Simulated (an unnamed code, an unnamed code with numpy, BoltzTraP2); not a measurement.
**Strain and the band edges of AlBP2 (invented, CuAu-ordered zincblende type)**

Wanted: volume and shear deformation potentials of AlBP2 (invented, CuAu-ordered zincblende type), with elastic constants from the same runs. The cell was relaxed beforehand at this level; its volume lies 6.2 % over that of the starting entry.

Calculated with the unnamed code; DFT PBEsol, scalar-relativistic, plane waves, PAW.

This is a report of a sequence of runs, with most program output left out.

## (1) Set-up

Symmetry: P-4m2, No. 115, tetragonal system. Conventional cell: a = 3.469 Å, b = 3.469 Å, c = 5.217 Å, α = 90.00°, β = 90.00°, γ = 90.00°. Nearest to B lie 4 P at 2.04 Å. Nearest to Al lie 4 P at 2.31 Å. Nearest to P lie 2 B at 2.04 Å and 2 Al at 2.31 Å. Farther neighbours are not listed.

## (2) Tight relaxation

The runs that follow take small differences, which need a base closer to rest than an ordinary relaxation gives.

input.yaml reads:

```yaml
crystal:
  lattice:
    - [3.4693702227, 0.0, 0.0]
    - [0.0, 3.4693702227, 0.0]
    - [0.0, 0.0, 5.2167825607]
  atoms:
    - { symbol: B, position: [0.0, 0.0, 0.0] }
    - { symbol: Al, position: [0.5, 0.5, 0.5] }
    - { symbol: P, position: [0.0, 0.5, 0.2067342793] }
    - { symbol: P, position: [0.5, 0.0, 0.7932657207] }
kpoints:
  mp_grid: { grid: [10, 10, 8] }
hamiltonian:
  xc: pbesol
scf:
  occupations: { method: fixed }
output:
  forces: true
  stress: true
  eigenvalues: true
relax:
  adjacent_minimum: "off"
  f_tol: 0.001
  max_steps: 60
  cell: { stress_tol: 0.01 }
```

Started as:

```sh
dft run input.yaml --threads 2 --pin off --max-ram 5120MiB --backend cpu --events-out ev --progress --plain --runs-dir out
```

The job ended after 14 s (2 threads of AMD EPYC 7R43, shared host; peak memory 0.43 GiB; 28 s of CPU time).

Little changed from the start: no atom moved by 0.005 Å and no cell edge by 0.1 %.

This step gave:

```
free energy                         : -2158.2827 eV
pressure                            : -3.68e-4 GPa
energy per atom                     : -539.5707 eV
volume per atom                     : 15.70 Å³
VBM k                               : 0, 0, 0
CBM k                               : 0.4, 0.4, 0
gap on the ground-state mesh        : 0.5184 eV
direct gap on the ground-state mesh : 0.5920 eV
```

## (3) Effective masses

The curvature is taken from levels at small steps around each extremum, in 13 directions and at two step lengths.

input.yaml reads:

```yaml
crystal:
  lattice:
    - [3.4690233601, 0.0, 0.0]
    - [0.0, 3.4690233601, 0.0]
    - [0.0, 0.0, 5.2169845813]
  atoms:
    - { symbol: B, position: [0.0, 0.0, 0.0] }
    - { symbol: Al, position: [0.5, 0.5, 0.5] }
    - { symbol: P, position: [0.0, 0.5, 0.2066937654] }
    - { symbol: P, position: [0.5, 0.0, 0.7933062346] }
kpoints:
  mp_grid: { grid: [10, 10, 8] }
hamiltonian:
  xc: pbesol
scf:
  occupations: { method: gaussian, width: 0.01 }
  n_extra_bands: 10
output:
  eigenvalues: true
  eigenstates:
    kpoints:
      - [0.419478409, 0.419478409, 0.0]
      - [0.423895307, 0.419478409, 0.0]
      - [0.419478409, 0.423895307, 0.0]
      - [0.419478409, 0.419478409, 0.006642471]
      - [0.422601628, 0.422601628, 0.0]
      - [0.422601628, 0.416355191, 0.0]
      - [0.422601628, 0.419478409, 0.004696936]
      - [0.422601628, 0.419478409, -0.004696936]
      [... 257 more points cut here ...]
checkpoint:
  read: start.run
  write: ck
  compress: false
  write_wavefunctions: false
  write_every: 100000
```

Run time: 13 s. Hardware: 2 threads; peak memory 0.47 GiB; 25 s of CPU time.

This step gave:

```yaml
gap: 0.503 eV
least_direct_gap_at_the_extrema: 0.592 eV
```

Principal masses from central differences at 0.008 and 0.03 1/Å; none where several bands meet, where no mass tensor could be fitted or where the gap at the point is too small for a parabola. Band extrema:

```tsv
band	point	k1	k2	k3	valleys in the zone	degeneracy	E - E_VBM (eV)	direct gap there (eV)	m1 (m_e)	m2 (m_e)	m3 (m_e)	DOS mass of one valley (m_e)	conductivity mass (m_e)	non-parabolicity (1/eV)
conduction	Γ-M 0.84	0.4195	0.4195	0	4	1	0.503	3.459	0.375	0.377	0.597	0.438	0.429	-
conduction	Γ	0	0	0	1	1	0.592	0.592	0.273	0.273	2.43	0.566	0.388	-
conduction	R	0	-0.5	-0.5	2	1	1.201	1.732	0.22	0.234	0.512	0.298	0.278	-
valence	Γ	0	0	0	1	2	0	0.592	-	-	-	-	-	-
valence	R	0	-0.5	-0.5	2	1	-0.5302	1.732	0.16	5.22	5.4	1.65	0.454	-
```

The refined gap is 0.503 eV, 15 meV under the value on the ground-state mesh, which misses an extremum.

## (4) Strained cell: uniform, +0.5 %

Uniform scaling of the cell gives the volume potentials and the stiffness against it.

The cell differs from the one that the last finished run ended in (a 3.469 → 3.486 Å, b 3.469 → 3.486 Å, c 5.217 → 5.243 Å).

input.yaml reads:

```yaml
crystal:
  lattice:
    - [3.4863684769, 0.0, 0.0]
    - [0.0, 3.4863684769, 0.0]
    - [0.0, 0.0, 5.2430695042]
  atoms:
    - { symbol: B, position: [0.0, 0.0, 0.0] }
    - { symbol: Al, position: [0.5, 0.5, 0.5] }
    - { symbol: P, position: [0.0, 0.5, 0.2066937654] }
    - { symbol: P, position: [0.5, 0.0, 0.7933062346] }
kpoints:
  mp_grid: { grid: [8, 8, 6] }
hamiltonian:
  xc: pbesol
scf:
  occupations: { method: gaussian, width: 0.01 }
  n_extra_bands: 8
output:
  forces: true
  stress: true
  eigenvalues: true
  eigenstates:
    kpoints:
      - [-0.419478409, -0.419478409, 0.0]
      - [-0.419478409, 0.419478409, 0.0]
      - [0.0, 0.0, 0.0]
      - [0.0, 0.5, 0.5]
      - [0.5, 0.0, 0.5]
      - [0.0, 0.0, 0.0]
  write_potential: true
  volumetric_format: npy
relax:
  adjacent_minimum: "off"
  f_tol: 0.002
  max_steps: 30
```

Wall time 8.6 s (2 threads); peak memory 0.44 GiB; 17 s of CPU time.

No atom moved by 0.005 Å in the relaxation.

From the run's Fermi level; bands 1 to 8 are filled. Levels at the listed points:

```tsv
k1	k2	k3	band 6 (eV)	band 7 (eV)	band 8 (eV)	band 9 (eV)	band 10 (eV)	band 11 (eV)
-0.4195	-0.4195	0	-4.38	-3.89	-3.22	0.2355	1.044	1.139
-0.4195	0.4195	0	-4.38	-3.89	-3.22	0.2355	1.044	1.139
0	0	0	-0.9425	-0.3099	-0.3099	0.3213	0.6621	3.013
0	0.5	0.5	-2.26	-2.176	-0.8329	0.8635	2.395	2.817
0.5	0	0.5	-2.26	-2.176	-0.8329	0.8635	2.395	2.817
0	0	0	-0.9425	-0.3099	-0.3099	0.3213	0.6621	3.013
```

The pressure is -1.68 GPa.

## (5) Strained cell: uniform, -0.5 %

The same strain reversed: the difference of the two runs gives the linear term.

The cell differs from the one that the last finished run ended in (a 3.486 → 3.452 Å, b 3.486 → 3.452 Å, c 5.243 → 5.191 Å).

Changes to input.yaml since step 4:

```diff
@@ -2,5 +2,5 @@
   lattice:
-    - [3.4863684769, 0.0, 0.0]
-    - [0.0, 3.4863684769, 0.0]
-    - [0.0, 0.0, 5.2430695042]
+    - [3.4516782433, 0.0, 0.0]
+    - [0.0, 3.4516782433, 0.0]
+    - [0.0, 0.0, 5.1908996584]
   atoms:
```

The job ended after 7.8 s (2 threads; peak memory 0.43 GiB; 15 s of CPU time).

No atom moved by 0.005 Å in the relaxation.

From the run's Fermi level; bands 1 to 8 are filled. Levels at the listed points:

```tsv
k1	k2	k3	band 6 (eV)	band 7 (eV)	band 8 (eV)	band 9 (eV)	band 10 (eV)	band 11 (eV)
-0.4195	-0.4195	0	-4.471	-3.964	-3.27	0.1902	1.026	1.125
-0.4195	0.4195	0	-4.471	-3.964	-3.27	0.1902	1.026	1.125
0	0	0	-0.9147	-0.2684	-0.2684	0.2828	0.6609	3.037
0	0.5	0.5	-2.278	-2.191	-0.8061	0.9601	2.525	2.832
0.5	0	0.5	-2.278	-2.191	-0.8061	0.9601	2.525	2.832
0	0	0	-0.9147	-0.2684	-0.2684	0.2828	0.6609	3.037
```

The pressure is 1.82 GPa.

## (6) Strained cell: along x, +0.5 %

A stretch along x gives the potentials and stresses for that axis.

The cell differs from the one that the last finished run ended in (a 3.452 → 3.486 Å, b 3.452 → 3.469 Å, c 5.191 → 5.217 Å).

Changes to input.yaml since step 5:

```diff
@@ -2,5 +2,5 @@
   lattice:
-    - [3.4516782433, 0.0, 0.0]
-    - [0.0, 3.4516782433, 0.0]
-    - [0.0, 0.0, 5.1908996584]
+    - [3.4863684769, 0.0, 0.0]
+    - [0.0, 3.4690233601, 0.0]
+    - [0.0, 0.0, 5.2169845813]
   atoms:
```

Wall time 12 s (2 threads); peak memory 0.48 GiB; 23 s of CPU time.

No atom moved by 0.005 Å in the relaxation.

From the run's Fermi level; bands 1 to 8 are filled. Levels at the listed points:

```tsv
k1	k2	k3	band 6 (eV)	band 7 (eV)	band 8 (eV)	band 9 (eV)	band 10 (eV)	band 11 (eV)
-0.4195	-0.4195	0	-4.411	-3.915	-3.239	0.2217	1.037	1.136
-0.4195	0.4195	0	-4.411	-3.915	-3.239	0.2217	1.037	1.136
0	0	0	-0.929	-0.3394	-0.2827	0.2827	0.6466	3.006
0	0.5	0.5	-2.262	-2.186	-0.8779	0.8666	2.465	2.812
0.5	0	0.5	-2.255	-2.167	-0.8143	0.9197	2.449	2.826
0	0	0	-0.929	-0.3394	-0.2827	0.2827	0.6466	3.006
```

## (7) Strained cell: along x, -0.5 %

The cell differs from the one that the last finished run ended in (a 3.486 → 3.452 Å).

Changes to input.yaml since step 6:

```diff
@@ -2,3 +2,3 @@
   lattice:
-    - [3.4863684769, 0.0, 0.0]
+    - [3.4516782433, 0.0, 0.0]
     - [0.0, 3.4690233601, 0.0]
```

Run time: 12 s. Hardware: 2 threads; peak memory 0.48 GiB.

No atom moved by 0.005 Å in the relaxation.

From the run's Fermi level; bands 1 to 8 are filled. Levels at the listed points:

```tsv
k1	k2	k3	band 6 (eV)	band 7 (eV)	band 8 (eV)	band 9 (eV)	band 10 (eV)	band 11 (eV)
-0.4195	-0.4195	0	-4.462	-3.96	-3.273	0.1824	1.011	1.109
-0.4195	0.4195	0	-4.462	-3.96	-3.273	0.1824	1.011	1.109
0	0	0	-0.9519	-0.3188	-0.2596	0.2916	0.6663	3.016
0	0.5	0.5	-2.299	-2.203	-0.782	0.9331	2.431	2.818
0.5	0	0.5	-2.305	-2.222	-0.8469	0.8816	2.45	2.8
0	0	0	-0.9519	-0.3188	-0.2596	0.2916	0.6663	3.016
```

## (8) Strained cell: along z, +0.5 %

A stretch along z gives the potentials and stresses for that axis.

The cell differs from the one that the last finished run ended in (a 3.452 → 3.469 Å, c 5.217 → 5.243 Å).

Changes to input.yaml since step 7:

```diff
@@ -2,5 +2,5 @@
   lattice:
-    - [3.4516782433, 0.0, 0.0]
+    - [3.4690233601, 0.0, 0.0]
     - [0.0, 3.4690233601, 0.0]
-    - [0.0, 0.0, 5.2169845813]
+    - [0.0, 0.0, 5.2430695042]
   atoms:
```

The job ended after 3.8 s (2 threads; peak memory 0.43 GiB).

From the run's Fermi level; bands 1 to 8 are filled. Levels at the listed points:

```tsv
k1	k2	k3	band 6 (eV)	band 7 (eV)	band 8 (eV)	band 9 (eV)	band 10 (eV)	band 11 (eV)
-0.4195	-0.4195	0	-4.423	-3.928	-3.247	0.2043	1.026	1.12
-0.4195	0.4195	0	-4.423	-3.928	-3.247	0.2043	1.026	1.12
0	0	0	-0.9581	-0.2805	-0.2805	0.3379	0.6899	3.031
0	0.5	0.5	-2.295	-2.205	-0.7937	0.8844	2.387	2.815
0.5	0	0.5	-2.295	-2.205	-0.7937	0.8844	2.387	2.815
0	0	0	-0.9581	-0.2805	-0.2805	0.3379	0.6899	3.031
```

## (9) Strained cell: along z, -0.5 %

The cell differs from the one that the last finished run ended in (c 5.243 → 5.191 Å).

Changes to input.yaml since step 8:

```diff
@@ -4,3 +4,3 @@
     - [0.0, 3.4690233601, 0.0]
-    - [0.0, 0.0, 5.2430695042]
+    - [0.0, 0.0, 5.1908996584]
   atoms:
```

It took 3.5 s on 2 threads; peak memory 0.43 GiB.

From the run's Fermi level; bands 1 to 8 are filled. Levels at the listed points:

```tsv
k1	k2	k3	band 6 (eV)	band 7 (eV)	band 8 (eV)	band 9 (eV)	band 10 (eV)	band 11 (eV)
-0.4195	-0.4195	0	-4.412	-3.909	-3.228	0.2382	1.061	1.161
-0.4195	0.4195	0	-4.412	-3.909	-3.228	0.2382	1.061	1.161
0	0	0	-0.8841	-0.2823	-0.2823	0.2822	0.6502	3.035
0	0.5	0.5	-2.226	-2.146	-0.8298	0.9533	2.55	2.851
0.5	0	0.5	-2.226	-2.146	-0.8298	0.9533	2.55	2.851
0	0	0	-0.8841	-0.2823	-0.2823	0.2822	0.6502	3.035
```

## (10) Deformation potentials

Levels of different cells share no zero. Differences between bands need none; single edges are taken against the potential at the nuclei.

This step: DFT PBEsol, scalar-relativistic, plane waves, PAW (unnamed code with numpy post-processing).

Numbers from this step:

- modulus for uniform scaling (Voigt): 116.6 GPa
- conduction volume potential: 3.161 eV, from the electrostatic potential at the nuclei
- valence volume potential: 0.268 eV, from the electrostatic potential at the nuclei
- longitudinal constants: 224, 224, 238.2 GPa, along x, y and z of the run's Cartesian frame, ions relaxed
- effective acoustic potentials: 3.27, 5.03 eV, electrons and holes, as the scattering model takes them: the volume part, with a shear part where a uniaxial potential or b and d were obtained; below cubic symmetry the r.m.s. over the strain directions that were run, each counted once
- bulk modulus: 115 GPa
- volume deformation potential of the gap: 2.893 eV, dE_gap/dlnV
- pressure coefficient of the gap: -32.4 meV/GPa

Central differences at +-0.005; hydro per unit volume strain; mean over a degenerate set; potential at the nuclei: smooth potential under a Gaussian of 0.2 Å, mean over atoms; neither reference gives absolute potentials. Deformation, by row:

```tsv
strain	band	point	kx (Å⁻¹)	ky (Å⁻¹)	kz (Å⁻¹)	dE/d(strain), from the electrostatic potential at the nuclei (eV)	the same from the deepest semicore band (eV)	lowest branch less the mean (eV)	highest branch less the mean (eV)
hydro	conduction	Γ-M 0.84	-0.76	-0.76	0	3.161	-	-	-
hydro	conduction	Γ	0	0	0	2.933	-	-	-
hydro	conduction	R	0	-0.906	-0.602	-1.569	-	-	-
hydro	valence	Γ	0	0	0	0.268	-	0	0
xx	conduction	Γ-M 0.84	-0.76	-0.76	0	4.614	-	-	-
xx	conduction	Γ	0	0	0	-0.207	-	-	-
xx	conduction	R	0	-0.906	-0.602	-5.956	-	-	-
xx	conduction	R	-0.906	0	-0.602	4.496	-	-	-
xx	valence	Γ	0	0	0	-1.498	-	-5.796	5.796
zz	conduction	Γ-M 0.84	-0.76	-0.76	0	0.266	-	-	-
zz	conduction	Γ	0	0	0	9.217	-	-	-
zz	conduction	R	0	-0.906	-0.602	-3.237	-	-	-
zz	valence	Γ	0	0	0	3.831	-	0	0
```

One per cent more volume, by uniform scaling, moves the gap of 0.50 eV by +29 meV.

## (11) What came out

* modulus for uniform scaling (Voigt): 116.6 GPa
* conduction volume potential: 3.161 eV, from the electrostatic potential at the nuclei
* valence volume potential: 0.268 eV, from the electrostatic potential at the nuclei
* longitudinal constants: 224, 224, 238.2 GPa, along x, y and z of the run's Cartesian frame, ions relaxed
* effective acoustic potentials: 3.27, 5.03 eV, electrons and holes, as the scattering model takes them: the volume part, with a shear part where a uniaxial potential or b and d were obtained; below cubic symmetry the r.m.s. over the strain directions that were run, each counted once
* bulk modulus: 115 GPa
* volume deformation potential of the gap: 2.893 eV, dE_gap/dlnV
* pressure coefficient of the gap: -32.4 meV/GPa

In words: The gap changes by 2.89 eV per unit of uniform volume strain, and by -32 meV per GPa of hydrostatic pressure. Uniform shrinking of the cell narrows the gap. Pressure strains the axes unevenly, so the pressure coefficient follows from the strain along each axis and is not the volume potential over the bulk modulus. Differences between bands need no reference. Shifts of a single edge depend on the reference, and the one used here is not absolute. The structure was built on a prototype and is not known to exist; its stability against other structures was not tested. Below cubic symmetry pressure strains the axes unequally, so the pressure coefficient is built from the potentials along the axes and differs from −a/B.

[Launcher and loader lines and one remark on files are left out of these logs.]

[Logs are printed without paths, hosts, clocks, repeated set-up lines and the standing remarks that a program may print on its own settings, such as how far it seeks lower states.]

[Hosts, paths, dates, database ids (printed as entryN), source tags and the programs' standing remarks are cut or masked in the printed files.]
